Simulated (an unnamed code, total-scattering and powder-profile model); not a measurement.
**Local structure from G(r)**

The sample is crystalline Zn2Ga. G(r) = 4πr[ρ(r) − ρ₀] is calculated in real space: each pair gives a Gaussian of variance (Ui + Uj)(1 − δ₂/r² + Qbroad²r²) and weight bi bj/⟨b⟩², damped by exp(−(Qdamp r)²/2) and cut at Qmax. Settings: neutron weights, Uiso Ga 0.0087, Zn 0.0089 Å², Qmax 35 Å⁻¹, Qdamp 0.006 Å⁻¹, Qbroad 0.017 Å⁻¹, δ₂ 1 Å², r up to 15.0 Å.

```
r (Å)  G (Å⁻²)
 0.90    -0.64
 1.05    -0.75
 1.35    -0.97
 1.50    -1.07
 1.65    -1.18
 1.95    -1.40
 2.10    -1.50
 2.40    -1.10
 2.55     1.23
 2.70     4.99
 3.00     0.01
 3.15     0.85
 3.30     1.03
 3.60    -1.50
 3.75    -2.54
 3.90    -2.78
 4.20    -1.29
 4.35     1.96
 4.65     1.53
 4.80    -1.23
 4.95    -1.70
 5.25     3.07
 5.40    -1.22
 5.55    -2.22
 5.85     1.52
 6.00     0.61
 6.15    -0.01
 6.45    -2.06
 6.60    -3.71
 6.90     4.43
 7.05     4.88
 7.20    -0.12
 7.50    -3.78
 7.65    -0.47
 7.80     2.25
 8.10     0.29
 8.25     2.38
 8.40     1.29
 8.70    -0.95
 8.85    -0.59
 9.00    -0.14
 9.30    -0.10
 9.45     1.42
 9.75    -3.60
 9.90    -2.06
10.05     0.14
10.35     3.89
10.50     2.46
10.65     0.00
10.95     1.21
11.10     0.32
11.25     0.26
11.55    -4.42
11.70    -4.05
12.00     2.35
12.15     1.03
12.30     0.12
12.60     1.60
12.75     2.21
12.90     0.50
13.20    -1.88
13.35    -2.25
13.50    -1.82
13.80     3.46
13.95    -0.01
14.25    -0.56
14.40     1.34
14.55     1.73
14.85    -1.90
15.00     0.48
```

Q: Which pairs make the first peaks, at what distances and how many?

| maximum (Å) | G (Å⁻²) | heaviest pairs near it |
| --- | --- | --- |
| 2.75 | 5.4 | Ga–Zn 2.770 Å, 8 per Ga on average; Ga–Ga 2.616 Å, 2 per Ga on average |
| 3.23 | 1.2 | Zn–Zn 3.181 to 3.250 Å, 6 per Zn on average |

Weights bi bj/⟨b⟩² an atom pair: Ga–Ga 1.37, Ga–Zn 1.07, Zn–Zn 0.83.

Further pairs under 3.3 Å, not among the heaviest above: Zn–Zn 2.558 Å, 1 per Zn.

Below the shortest distance G follows −4πρ₀r with ρ₀ = 0.0569 Å⁻³, a slope of -0.716 Å⁻³. The cut at Qmax adds ripples of period 2π/Qmax = 0.18 Å.

The structure:

Space group I4/mcm (no. 140), a = 6.3457 Å, c = 5.2328 Å.

```csv
site,atom,x,y,z
4a,Ga,0,0,1/4
8h,Zn,0.3574,0.1426,1/2
```

The structure is made up (other elements in a known structure type) and was relaxed with DFT (PBE) in that symmetry; it need not be stable.

Measured cost: 29 s on 4 threads of Arm Neoverse V2, shared host (unnamed code, cell relaxation, PBE, Zn2Ga, 6 atoms, k-mesh 7×7×7, cutoff 420 eV).

[Logs are printed without paths, hosts, clocks, repeated set-up lines and the standing remarks that a program may print on its own settings, such as how far it seeks lower states.]

[A formula made up here can match a known compound.]
